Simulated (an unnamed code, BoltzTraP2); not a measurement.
# Carriers in Sr2SO (invented, alpha-NaFeO2 type)

How do electrons and holes move in Sr2SO (invented, alpha-NaFeO2 type)? Find the band edges, their curvature and the transport coefficients against doping.

Main program and level: unnamed code; DFT PBE, scalar-relativistic, plane waves, PAW.

**1. Set-up**

It takes space group R-3m (No. 166, trigonal). Conventional cell: a = 3.960 Å, b = 3.960 Å, c = 19.399 Å, α = 90.00°, β = 90.00°, γ = 120.00°. Nearest to O lie 6 Sr at 2.80 Å. Nearest to S lie 6 Sr at 2.80 Å. Nearest to Sr lie 3 S at 2.80 Å and 3 O at 2.80 Å. Farther neighbours and most contacts between anions are not listed.

**2. A first look on a coarse mesh**

A cheap first run: it tells metal from semiconductor and sets the mesh and the occupations of what follows.

Input file input.yaml:

```yaml
crystal:
  lattice:
    - [1.979899, 1.143095, 6.466323]
    - [-1.979899, 1.143095, 6.466323]
    - [0.0, -2.28619, 6.466323]
  atoms:
    - { symbol: O, position: [1.0, 0.0, 0.0] }
    - { symbol: S, position: [0.5, 0.5, 0.5] }
    - { symbol: Sr, position: [0.25, 0.25, 0.25] }
    - { symbol: Sr, position: [0.75, 0.75, 0.75] }
kpoints:
  mp_grid: { grid: [6, 6, 6] }
hamiltonian:
  xc: pbe
scf:
  occupations: { method: gaussian, width: 0.1 }
output:
  forces: true
  stress: true
  eigenvalues: true
```

The run is started by

```
> dft run input.yaml --threads 2 --pin off --max-ram 5120MiB --backend cpu --events-out ev --progress --plain --runs-dir out
```

Numbers of over 12 decimals in the logs are rounded to 6 here.

The log of the run:

```text
basis.fft_grid_basis auto: the FFT boxes are laid along the combinations [[1, 0, -1], [0, 1, -1], [0, 0, 1]] of the cell's own vectors, 3.960, 3.960 and 6.859 Å long. The dense box has 27×27×48 points. Along the cell's own vectors, as sized, it would have 48×48×48, 3.16 times as many. Of the 12 symmetry operations that the crystal satisfies within crystal.symmetry.tolerance (time reversal apart; of a slab, those that [...]
Engine: dft, aarch64-unknown-linux-gnu
Pseudopotentials: kind: paw
Pseudopotential: O, paw, valence charge 6, recommended cutoff 420 eV (normal), O.paw
Pseudopotential: S, paw, valence charge 6, recommended cutoff 420 eV (normal), S.paw
Pseudopotential: Sr, paw, valence charge 10, recommended cutoff 420 eV (normal), Sr.paw
Functional definition: PBE
  parameter kappa = 0.804
  parameter beta = 0.066725
  exchange = pbe_x(kappa = kappa, mu = beta*pi^2/3)
  correlation = pbe_c(beta = beta)
Crystal: 4 atoms, lattice volume = 87.808 Å³
Basis set: ecut = 420 eV, 1731 PW (Γ), FFT grids on a1−a3, a2−a3, a3, exchange–correlation on 54×54×96 points (8 copies of the dense FFT grid, shifted against one another)
Bands: 20, of which v1, the nominal top of the filled ones, is band 16 counted from 1 (15 counted from 0)
Symmetry: 12 space group operations
Space group: R-3m (ITA 166), of the structure as read, at distance tolerance 4.4e-5 Å
k-points: 32 of 216
Non-local potential: O, projectors of the file, l = 0: 2, l = 1: 2, l = 2: 1
Non-local potential: S, projectors of the file, l = 0: 2, l = 1: 2, l = 2: 2
Non-local potential: Sr, projectors of the file, l = 0: 3, l = 1: 2, l = 2: 2
PAW form: soft (Blöchl's): semilocal exchange-correlation on the pseudo side does not see the compensation charge
PAW one-centre angular grid: O, 110 points (default); XC on 64 Gauss nodes
PAW one-centre angular grid: S, 110 points (default); XC on 64 Gauss nodes
PAW one-centre angular grid: Sr, 110 points (default); XC on 64 Gauss nodes
Initial density: superposition of atomic densities (neutral atoms: chi_scale 0, normalization atom), corrected by the library's trained network
Initial wavefunctions: pseudopotential atomic-orbital guess
Functional: x = pbe(κ = 0.804, μ = 0.219515), c = pbe(β = 0.066725)
SCF iter   1: F=—  HF=-8564.281798 eV  |F-HF|=—  |Δ(HF+E_count)|=         —  Δρ=9.94e-4  dr2=1.22e-3  ethr=1.77e-3  ⟨swp⟩=9.2  Hψ=4176  notcnv=0
preconditioner: auto → Resta (q_TF=auto, 2.306 Å⁻¹)  ε∞=3.3  [insulator: Δε(μ)=2.268 eV  Ē_g=13.895 eV  σ=0.100 eV  W_gap=1.00  n_scr=22 (ndim 8)  ℏωp=21.0 eV  f_vac=0.000  D(μ)=0.00/eV (n_scr^D=0)  ε∞_Penn≈3.3]
SCF iter   2: F=—  HF=-8564.282399 eV  |F-HF|=—  |Δ(HF+E_count)|=   6.02e-4  Δρ=5.42e-4  dr2=2.85e-4  ethr=3.82e-6  ⟨swp⟩=3.4  Hψ=1654  notcnv=0
SCF iter   3: F=—  HF=-8564.282547 eV  |F-HF|=—  |Δ(HF+E_count)|=   1.48e-4  Δρ=1.75e-4  dr2=2.98e-5  ethr=8.91e-7  ⟨swp⟩=2.1  Hψ=1002  notcnv=0
SCF iter   4: F=—  HF=-8564.282605 eV  |F-HF|=—  |Δ(HF+E_count)|=   5.74e-5  Δρ=7.32e-5  dr2=5.11e-6  ethr=9.31e-8  ⟨swp⟩=2.1  Hψ=842  notcnv=0
SCF iter   5: F=—  HF=-8564.282607 eV  |F-HF|=—  |Δ(HF+E_count)|=   2.73e-6  Δρ=1.84e-5  dr2=3.17e-7  ethr=1.60e-8  ⟨swp⟩=2.2  Hψ=1047  notcnv=0
SCF iter   6: F=-8564.282607 eV  HF=-8564.282607 eV  |F-HF|=1.30e-8  |Δ(HF+E_count)|=   9.89e-8  Δρ=5.05e-6  dr2=2.69e-8  ethr=3.13e-10  ⟨swp⟩=7.0  Hψ=3289  notcnv=0
SCF 1 converged in 6 iterations: F = -8564.282607 eV  dr2 = 2.69e-8
  greatest PAW one-centre occupation: 0.987 electrons in one spin orbital (limit 2), on the Sr atom at site 3 (counted from 0), in its partial waves of l = 0
SCF converged after 6 iterations
Free energy (F): -8564.282607 eV
Harris-Foulkes:  -8564.282607 eV  (|F-HF|=1.30e-8)
Internal energy: -8564.282607 eV  (E = F + TS)
E sigma→0 (E₀):  -8564.282607 eV
Fermi energy:    8.144183 eV
--- Per-component energies (eV) ---
  E_band       = -157.417049
  E_kinetic    = 777.341703
  E_local      = -1644.584046  (includes V_loc(G=0)·N_el)
  E_nonlocal   = 480.698660
  E_hartree    = 430.730040
  E_xc         = -521.892861
  E_vxc        = -511.321080  (∫ρ·V_xc dr)
  E_paw        = -6146.973896  (= ΣΔE_a)
  E_vpaw       = -121.014081  (= ΣTr[D̂ρ^β])
  E_aug_tail   = 0.002356  (compensation charges beyond the density's cutoff)
  E_ewald      = -1939.604563
  E_smearing   = -0.000000  (= −TS)
  E_closure    = -0.000000  (closes the sum)
  Σ components = -8564.282607   (vs F -8564.282607, Δ=0.00e0)
--- Forces (eV/Å), atoms counted from 1 ---
  atom   1  O      0.00000000     0.00000000     0.00000000
  atom   2  S      0.00000000    -0.00000000     0.00000000
  atom   3  Sr     0.00000000     0.00000000     2.64482121
  atom   4  Sr     0.00000000     0.00000000    -2.64482121
  max |Σ_I F_I| component: 4.44e-16 eV/Å
--- Stress (GPa, compression-positive) ---
        3.905503       0.000000       0.000000
        0.000000       3.905503      -0.000000
        0.000000      -0.000000       3.780476
  P = ⅓ Tr σ = 3.8638 GPa (38.638 kbar)
--- Band table (eV; the first three rows and the last of 32) ---
  k-point 0: bands = [... 12 lower, 5.5508, 6.9791, 7.0065, 7.0065, 10.4406, 11.4155, 11.6211, 11.6211]
  k-point 1: bands = [... 12 lower, 5.5794, 6.5064, 6.7909, 6.8753, 11.0605, 11.1498, 12.0865, 12.2597]
  k-point 2: bands = [... 12 lower, 5.5920, 6.2912, 6.4958, 6.7027, 10.4337, 11.9427, 12.5629, 13.0870]
  k-point 31: bands = [... 12 lower, 5.7308, 6.1599, 6.6987, 6.6987, 11.1447, 11.8953, 12.1502, 12.1502]
```

It took 1.4 s on 2 threads of Arm Neoverse V2, shared host; peak memory 0.35 GiB.

Numbers from this step:

- free energy: -8564.2826 eV
- pressure: 3.864 GPa
- energy per atom: -2141.0707 eV
- volume per atom: 21.95 Å³
- VBM k: 0, 0, 0
- CBM k: 0, -0.5, -0.5
- gap on the ground-state mesh: 2.277 eV
- direct gap on the ground-state mesh: 2.487 eV

Force by atom:

```
atom  x (eV/Å)  y (eV/Å)  z (eV/Å)  size
  O1      0.00      0.00      0.00  0.00
  S2      0.00      0.00      0.00  0.00
 Sr3      0.00      0.00      2.64  2.64
 Sr4      0.00      0.00     -2.64  2.64
```

The cell starts compressed (3.9 GPa), and the mesh shows a gap of 2.28 eV.

**3. Rough relaxation**

The start is far from rest, so a rough relaxation on the coarse mesh comes first.

input.yaml: that of step 2 with these lines changed.

```diff
@@ -20 +20,6 @@
   eigenvalues: true
+relax:
+  adjacent_minimum: "off"
+  f_tol: 0.05
+  max_steps: 80
+  cell: { stress_tol: 0.5 }
```

The log of the run:

```text
[...]
Crystal: 4 atoms, lattice volume = 87.808 Å³
Basis set: ecut = 420 eV, 1731 PW (Γ), FFT grids on a1−a3, a2−a3, a3, exchange–correlation on 54×54×96 points (8 copies of the dense FFT grid, shifted against one another)
Bands: 20, of which v1, the nominal top of the filled ones, is band 16 counted from 1 (15 counted from 0)
Symmetry: 12 space group operations
[...]
k-points: 32 of 216
[...]
SCF iter   1: F=—  HF=-8564.281798 eV  |F-HF|=—  |Δ(HF+E_count)|=         —  Δρ=9.94e-4  dr2=1.22e-3  ethr=1.77e-3  ⟨swp⟩=9.2  Hψ=4176  notcnv=0
[...]
SCF iter   6: F=-8564.282607 eV  HF=-8564.282607 eV  |F-HF|=1.30e-8  |Δ(HF+E_count)|=   9.89e-8  Δρ=5.05e-6  dr2=2.69e-8  ethr=3.13e-10  ⟨swp⟩=7.0  Hψ=3289  notcnv=0
SCF 1 converged in 6 iterations: F = -8564.282607 eV  dr2 = 2.69e-8
[...]
relax step   1: F+E_penalty+E_count = -8564.28260741 eV  Δ(F+E_penalty+E_count) = +0.000e0 eV  max|allowed force component| = 2.645e0 eV/Å  Δτ_max = 0.0000 Å  P = +3.864 GPa  Ω = 87.808 Å³  (6 SCF iters, dr2 threshold 1.00e-7 eV, accepted)
Crystal: 4 atoms, lattice volume = 89.384 Å³
Basis set: ecut = 420 eV, 1755 PW (Γ), FFT grids on a1−a3, a2−a3, a3, exchange–correlation on 54×54×96 points (8 copies of the dense FFT grid, shifted against one another)
[...]
iter 1 solved again at ethr=8.77e-4 eV; its pass at ethr=3.10e-3 eV (dr2=2.81e-1 eV) is discarded
[...]
SCF iter   8: F=-8564.820341 eV  HF=-8564.820341 eV  |F-HF|=5.80e-9  |Δ(HF+E_count)|=   3.28e-8  Δρ=4.59e-6  dr2=1.60e-8  ethr=1.25e-9  ⟨swp⟩=8.5  Hψ=3561  notcnv=0
SCF 2 converged in 8 iterations: F = -8564.820341 eV  dr2 = 1.60e-8
relax step   2: F+E_penalty+E_count = -8564.82034085 eV  Δ(F+E_penalty+E_count) = -5.377e-1 eV  max|allowed force component| = 3.916e-2 eV/Å  Δτ_max = 0.1980 Å  P = -0.186 GPa  Ω = 89.384 Å³  energy of the carried Pulay correction = -1.341e-3 eV  (8 SCF iters, dr2 threshold 4.00e-7 eV, accepted)
Crystal: 4 atoms, lattice volume = 89.276 Å³
Basis set: ecut = 420 eV, 1757 PW (Γ), FFT grids on a1−a3, a2−a3, a3, exchange–correlation on 54×54×96 points (8 copies of the dense FFT grid, shifted against one another)
[...]
SCF iter   5: F=-8564.823628 eV  HF=-8564.823628 eV  |F-HF|=1.95e-8  |Δ(HF+E_count)|=   9.74e-7  Δρ=1.07e-5  dr2=1.23e-7  ethr=1.25e-9  ⟨swp⟩=5.9  Hψ=3868  notcnv=0
SCF 3 converged in 5 iterations: F = -8564.823628 eV  dr2 = 1.23e-7
relax step   3: F+E_penalty+E_count = -8564.82362775 eV  Δ(F+E_penalty+E_count) = -3.287e-3 eV  max|allowed force component| = 4.082e-2 eV/Å  Δτ_max = 0.0050 Å  P = -0.177 GPa  Ω = 89.276 Å³  energy of the carried Pulay correction = -1.250e-3 eV  (5 SCF iters, dr2 threshold 4.00e-7 eV, accepted)
[...]
SCF iter   4: F=-8564.825259 eV  HF=-8564.825259 eV  |F-HF|=2.50e-9  |Δ(HF+E_count)|=   2.11e-6  Δρ=1.80e-6  dr2=2.77e-9  ethr=1.25e-11  ⟨swp⟩=5.8  Hψ=4014  notcnv=0
SCF 4 converged in 4 iterations: F = -8564.825259 eV  dr2 = 2.77e-9
relax step   4: F+E_penalty+E_count = -8564.82525897 eV  Δ(F+E_penalty+E_count) = -1.631e-3 eV  max|allowed force component| = 4.065e-2 eV/Å  Δτ_max = 0.0000 Å  P = -0.145 GPa  Ω = 89.276 Å³  stress off target by 3.87e-1 GPa  SCF on the basis re-selected at this cell (its energy is not comparable with the rows above)  (4 SCF iters)
basis re-selected at this cell: Δ(F+E_penalty+E_count) = -1.631e-3 eV, ΔP = +0.032 GPa vs the last step (what re-selecting the basis moved, of the pressure what is left beyond the Pulay correction that the steps carried, after the strain that the cell walked since its last selection, with what the two solves' SCF thresholds leave and, on support functions, any second-order correction that the steps lacked; it is no m [...]
SCF converged after 4 iterations
Free energy (F): -8564.825259 eV
[...]
Internal energy: -8564.825259 eV  (E = F + TS)
E sigma→0 (E₀):  -8564.825259 eV
Fermi energy:    8.153813 eV
[...]
--- Forces (eV/Å), atoms counted from 1 ---
  atom   1  O     -0.00000000     0.00000000    -0.00000000
  atom   2  S      0.00000000     0.00000000    -0.00000000
  atom   3  Sr     0.00000000    -0.00000000    -0.04064753
  atom   4  Sr    -0.00000000     0.00000000     0.04064753
  max |Σ_I F_I| component: 1.39e-17 eV/Å
--- Stress (GPa, compression-positive) ---
       -0.024461       0.000000      -0.000000
        0.000000      -0.024461       0.000000
       -0.000000       0.000000      -0.387391
  P = ⅓ Tr σ = -0.1454 GPa (-1.454 kbar)
--- Band table (eV; the first three rows and the last of 32) ---
  k-point 0: bands = [... 12 lower, 5.4525, 6.4911, 6.9285, 6.9285, 9.9124, 11.6073, 11.7291, 11.7291]
  k-point 1: bands = [... 12 lower, 5.5118, 6.0323, 6.3406, 6.7440, 10.5751, 11.2473, 12.3359, 12.3723]
  k-point 2: bands = [... 12 lower, 5.6085, 5.6866, 5.9325, 6.4507, 10.7242, 11.2368, 12.0322, 13.2021]
  k-point 31: bands = [... 12 lower, 5.5948, 5.5948, 6.6747, 6.6747, 10.8700, 11.5928, 12.5563, 12.5563]
--- Relaxed structure (3 steps of the walk, 3 accepted, 1 SCFs on fresh bases) ---
  F+E_penalty+E_count = -8564.82525897 eV   max|allowed force component| = 4.065e-2 eV/Å   (the final SCF, on the basis selected at the relaxed cell)
  cell:  # Å, volume = 89.2761 Å³
    - [1.977894, 1.141937, 6.587774]
    - [-1.977894, 1.141937, 6.587774]
    - [0, -2.283875, 6.587774]
  atoms:
    - { symbol: O, position: [1.000000, 0.0, 5.551115123125783e-17] }
    - { symbol: S, position: [0.5, 0.5, 0.5] }
    - { symbol: Sr, position: [0.260460, 0.260460, 0.260460] }
    - { symbol: Sr, position: [0.739540, 0.739540, 0.739540] }
```

Wall time 6.1 s (2 threads); peak memory 0.37 GiB; 12 s of CPU time.

Step by step:

```
step  energy less that of the first step (eV)  largest force component (eV/Å)  pressure (GPa)  volume (Å³)
   1                                   0.0000                          2.6448            3.86        87.81
   2                                  -0.5377                          0.0392           -0.19        89.38
   3                                  -0.5410                          0.0408           -0.18        89.28
  4*                                  -0.5427                          0.0406           -0.15        89.28
```

Relaxation steps marked * repeat the geometry before them on a plane-wave basis chosen anew for their cell, so energy and pressure can jump there.

The run keeps the 12 symmetry operations that it works with, so distortions that break them were not tested.

```
conventional cell, symmetrised  before   after  change
                         a (Å)   3.960   3.956  -0.1 %
                         b (Å)   3.960   3.956  -0.1 %
                         c (Å)  19.399  19.763  +1.9 %
              volume (Å³/atom)   21.95   22.32  +1.7 %
```

The atoms that moved most (Å, as changes of fractional coordinates times the final cell):

```
atom     dx     dy      dz  length
 Sr3  0.000  0.000   0.207   0.207
 Sr4  0.000  0.000  -0.207   0.207
```

Final coordinates:

```cif
data_structure
_symmetry_space_group_name_H-M 'P 1'
_symmetry_Int_Tables_number 1
_cell_length_a 6.9724
_cell_length_b 6.9724
_cell_length_c 6.9724
_cell_angle_alpha 32.959
_cell_angle_beta 32.959
_cell_angle_gamma 32.959
_cell_volume 89.28
loop_
_atom_site_label
_atom_site_type_symbol
_atom_site_fract_x
_atom_site_fract_y
_atom_site_fract_z
_atom_site_occupancy
O1 O 0.00000 0.00000 0.00000 1
S2 S 0.50000 0.50000 0.50000 1
Sr3 Sr 0.26046 0.26046 0.26046 1
Sr4 Sr 0.73954 0.73954 0.73954 1
```

This step gave:

| Item | Value |
| --- | --- |
| free energy | -8564.8253 eV |
| pressure | -0.1454 GPa |
| energy per atom | -2141.2063 eV |
| volume per atom | 22.32 Å³ |
| gap on the ground-state mesh | 2.452 eV |
| direct gap on the ground-state mesh | 2.886 eV |

The relaxation ends with a largest force component of 0.041 eV/Å and a pressure of -0.15 GPa.

**4. Relaxing the structure**

Gaps and masses hang on the geometry, which is therefore relaxed at this level first.

Input file input.yaml:

```yaml
crystal:
  lattice:
    - [1.9778935295, 1.1419373617, 6.5877738089]
    - [-1.9778935295, 1.1419373617, 6.5877738089]
    - [0.0, -2.2838747234, 6.5877738089]
  atoms:
    - { symbol: O, position: [1.0, 0.0, 0.0] }
    - { symbol: S, position: [0.5, 0.5, 0.5] }
    - { symbol: Sr, position: [0.2604601895, 0.2604601895, 0.2604601895] }
    - { symbol: Sr, position: [0.7395398105, 0.7395398105, 0.7395398105] }
kpoints:
  mp_grid: { grid: [9, 9, 9] }
hamiltonian:
  xc: pbe
scf:
  occupations: { method: gaussian, width: 0.02 }
output:
  forces: true
  stress: true
  eigenvalues: true
relax:
  adjacent_minimum: "off"
  f_tol: 0.005
  max_steps: 80
  cell: { stress_tol: 0.05 }
```

The log of the run:

```text
[...]
Crystal: 4 atoms, lattice volume = 89.276 Å³
Basis set: ecut = 420 eV, 1757 PW (Γ), FFT grids on a1−a3, a2−a3, a3, exchange–correlation on 54×54×96 points (8 copies of the dense FFT grid, shifted against one another)
Bands: 20, of which v1, the nominal top of the filled ones, is band 16 counted from 1 (15 counted from 0)
Symmetry: 12 space group operations
[...]
--- Relaxed structure (4 steps of the walk, 3 accepted, 1 SCFs on fresh bases) ---
[...]
cell:  # Å, volume = 89.1031 Å³
    - [1.979468, 1.142846, 6.564552]
    - [-1.979468, 1.142846, 6.564552]
    - [0, -2.285693, 6.564552]
  atoms:
    - { symbol: O, position: [1.0, -5.551115123125783e-17, 0.0] }
    - { symbol: S, position: [0.5, 0.5, 0.5] }
    - { symbol: Sr, position: [0.260331, 0.260331, 0.260331] }
    - { symbol: Sr, position: [0.739669, 0.739669, 0.739669] }
[key lines of the parts left out:]
SCF converged after 6 iterations
Free energy (F): -8564.826178 eV
Fermi energy:    8.182703 eV
P = ⅓ Tr σ = -0.0026 GPa (-0.026 kbar)
```

Wall time 18 s (2 threads); peak memory 0.44 GiB; 36 s of CPU time.

Step by step:

```
step  energy less that of the first step (eV)  largest force component (eV/Å)  pressure (GPa)  volume (Å³)
   1                                   0.0000                          0.0402           -0.15        89.28
   2                                   0.0006                          0.1220            0.13        89.03
   3                                  -0.0006                          0.0077           -0.03        89.14
   4                                  -0.0006                          0.0005            0.00        89.10
  5*                                  -0.0005                          0.0006            0.00        89.10
```

Relaxation steps marked * repeat the geometry before them on a plane-wave basis chosen anew for their cell, so energy and pressure can jump there. Relaxation step 2 was tried and not accepted.

The run keeps the 12 symmetry operations that it works with, so distortions that break them were not tested.

```
conventional cell, symmetrised  before   after  change
                         a (Å)   3.956   3.959  +0.1 %
                         b (Å)   3.956   3.959  +0.1 %
                         c (Å)  19.763  19.694  -0.4 %
              volume (Å³/atom)   22.32   22.28  -0.2 %
```

Final coordinates:

```xyz
4
Lattice="1.9795 1.1428 6.5646 -1.9795 1.1428 6.5646 0.0000 -2.2857 6.5646" Properties=species:S:1:pos:R:3 pbc="T T T"
O     1.9795    1.1428    6.5646
S     0.0000    0.0000    9.8468
Sr    0.0000    0.0000    5.1269
Sr    0.0000    0.0000   14.5668
```

Numbers from this step:

```yaml
free_energy: -8564.8262 eV
pressure: -0.002578 GPa
energy_per_atom: -2141.2065 eV
volume_per_atom: 22.28 Å³
cbm_k: 0.1111, -0.4444, -0.4444
gap_on_the_ground_state_mesh: 2.516 eV
direct_gap_on_the_ground_state_mesh: 2.940 eV
```

The cell shrank by 0.2 % in volume.

**5. Tight relaxation**

The runs that follow take small differences, which need a base closer to rest than an ordinary relaxation gives.

Input file input.yaml:

```yaml
crystal:
  lattice:
    - [1.9794680156, 1.1428463917, 6.564552342]
    - [-1.9794680156, 1.1428463917, 6.564552342]
    - [0.0, -2.2856927833, 6.564552342]
  atoms:
    - { symbol: O, position: [1.0, 0.0, 0.0] }
    - { symbol: S, position: [0.5, 0.5, 0.5] }
    - { symbol: Sr, position: [0.2603313032, 0.2603313032, 0.2603313032] }
    - { symbol: Sr, position: [0.7396686968, 0.7396686968, 0.7396686968] }
kpoints:
  mp_grid: { grid: [9, 9, 9] }
hamiltonian:
  xc: pbe
scf:
  occupations: { method: fixed }
output:
  forces: true
  stress: true
  eigenvalues: true
relax:
  adjacent_minimum: "off"
  f_tol: 0.001
  max_steps: 60
  cell: { stress_tol: 0.01 }
```

The log of the run:

```text
[...]
Crystal: 4 atoms, lattice volume = 89.103 Å³
Basis set: ecut = 420 eV, 1755 PW (Γ), FFT grids on a1−a3, a2−a3, a3, exchange–correlation on 54×54×96 points (8 copies of the dense FFT grid, shifted against one another)
Bands: 20, of which v1, the nominal top of the filled ones, is band 16 counted from 1 (15 counted from 0)
Symmetry: 12 space group operations
[...]
cell:  # Å, volume = 89.1031 Å³
    - [1.979468, 1.142846, 6.564552]
    - [-1.979468, 1.142846, 6.564552]
    - [0.0, -2.285693, 6.564552]
  atoms:
    - { symbol: O, position: [1.0, 0.0, 5.551115123125783e-17] }
    - { symbol: S, position: [0.5, 0.5, 0.5] }
    - { symbol: Sr, position: [0.2603313032, 0.2603313032, 0.2603313032] }
    - { symbol: Sr, position: [0.7396686968, 0.7396686968, 0.739669] }
[key lines of the parts left out:]
SCF converged after 6 iterations
Free energy (F): -8564.826178 eV
Fermi energy:    6.924942 eV
P = ⅓ Tr σ = -0.0026 GPa (-0.026 kbar)
```

The job ended after 7.8 s (2 threads; peak memory 0.43 GiB).

Little changed from the start: no atom moved by 0.005 Å and no cell edge by 0.1 %.

(Continued in part 2 of 4.)

[Launcher and loader lines and one remark on files are left out of these logs.]

[Logs are printed without paths, hosts, clocks, repeated set-up lines and the standing remarks that a program may print on its own settings, such as how far it seeks lower states.]

[Hosts, paths, dates, database ids (printed as entryN), source tags and the programs' standing remarks are cut or masked in the printed files.]
